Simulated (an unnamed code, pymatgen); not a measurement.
## What does Sc2TiTl2InRh2 look like in a diffractometer?

```cif
data_sample
_cell_length_a 3.71584
_cell_length_b 4.58498
_cell_length_c 9.44408
_cell_angle_alpha 90.0000
_cell_angle_beta 90.0000
_cell_angle_gamma 90.0000
_space_group_name_H-M_alt 'Pmmm'
_space_group_IT_number 47
loop_
_space_group_symop_operation_xyz
  'x,y,z'
  '-x,-y,-z'
  '-x,-y,z'
  'x,y,-z'
  'x,-y,-z'
  '-x,y,z'
  '-x,y,-z'
  'x,-y,z'
loop_
_atom_site_label
_atom_site_type_symbol
_atom_site_fract_x
_atom_site_fract_y
_atom_site_fract_z
_atom_site_occupancy
  Tl1 Tl 0.000000 0.500000 0.000000 1
  Tl2 Tl 0.500000 0.000000 0.000000 1
  In1 In 0.500000 0.000000 0.500000 1
  Rh1 Rh 0.500000 0.500000 0.70310 1
  Ti1 Ti 0.000000 0.500000 0.500000 1
  Sc1 Sc 0.000000 0.000000 0.74550 1
```

A made-up structure: cell and coordinates come from a PBE relaxation of a made-up starting structure.

Q: Which lines appear with neutrons of λ = 1.909 Å (absorption by In left out) between 5° and 80°, and how strong are they (lines of intensity 1 or more; no thermal factor)?

| 2θ (°) | d (Å) | I | hkl |
| --- | --- | --- | --- |
| 11.601 | 9.4441 | 20.3 | 001 |
| 23.324 | 4.7220 | 8.2 | 002 |
| 24.031 | 4.5850 | 12.2 | 010 |
| 26.761 | 4.1246 | 1.1 | 011 |
| 32.048 | 3.4578 | 3.6 | 101 |
| 33.736 | 3.2895 | 1.6 | 012 |
| 35.301 | 3.1480 | 11.3 | 003 |
| 38.158 | 2.9201 | 12.3 | 102 |
| 38.615 | 2.8868 | 8.0 | 110 |
| 40.454 | 2.7607 | 19.8 | 111 |
| 43.159 | 2.5952 | 4.2 | 013 |
| 45.602 | 2.4630 | 100.0 | 112 |
| 47.691 | 2.3610 | 18.6 | 004 |
| 49.210 | 2.2925 | 23.7 | 020 |
| 50.739 | 2.2278 | 2.5 | 021 |
| 54.095 | 2.0991 | 10.3 | 014 |
| 55.140 | 2.0623 | 3.4 | 022 |
| 57.238 | 1.9928 | 1.9 | 104 |
| 59.941 | 1.9107 | 2.4 | 121 |
| 61.827 | 1.8579 | 16.5 | 200 |
| 62.003 | 1.8532 | 8.7 | 023 |
| 62.969 | 1.8276 | 2.5 | 114 |
| 63.147 | 1.8230 | 1.8 | 201 |
| 63.921 | 1.8032 | 10.5 | 122 |
| 67.020 | 1.7289 | 2.6 | 202 |
| 67.328 | 1.7219 | 4.1 | 210 |
| 69.066 | 1.6838 | 2.4 | 105 |
| 70.949 | 1.6447 | 20.3 | 024 |
| 73.246 | 1.6000 | 7.0 | 203 |
| 74.299 | 1.5806 | 17.8 | 115 |
| 77.297 | 1.5283 | 1.7 | 030 |
| 78.370 | 1.5107 | 3.4 | 213 |
| 78.788 | 1.5040 | 2.5 | 124 |
| 79.755 | 1.4887 | 2.9 | 016 |

The strongest lines are 112 at 45.60°, 020 at 49.21° and 024 at 70.95°. Calculated with pymatgen: kinematic powder neutron diffraction, constant wavelength, bound coherent scattering lengths of natural elements, Lorentz factor 1/(sin² θ cos θ), nuclear scattering alone.

Measured cost of the runs behind these results (Sc2TiTl2InRh2), all on 4 threads of AMD EPYC 9B45 (Zen 5), shared host:

| program | run | level | atoms | k-mesh | cutoff | wall time |
| --- | --- | --- | --- | --- | --- | --- |
| pymatgen | neutron powder pattern | – | – | – | – | 0.92 s |
| unnamed code | cell relaxation | PBE | 8 | 6×6×3 | 420 eV | 19 s |

[Logs are printed without paths, hosts, clocks, repeated set-up lines and the standing remarks that a program may print on its own settings, such as how far it seeks lower states.]

[A formula made up here can match a known compound.]
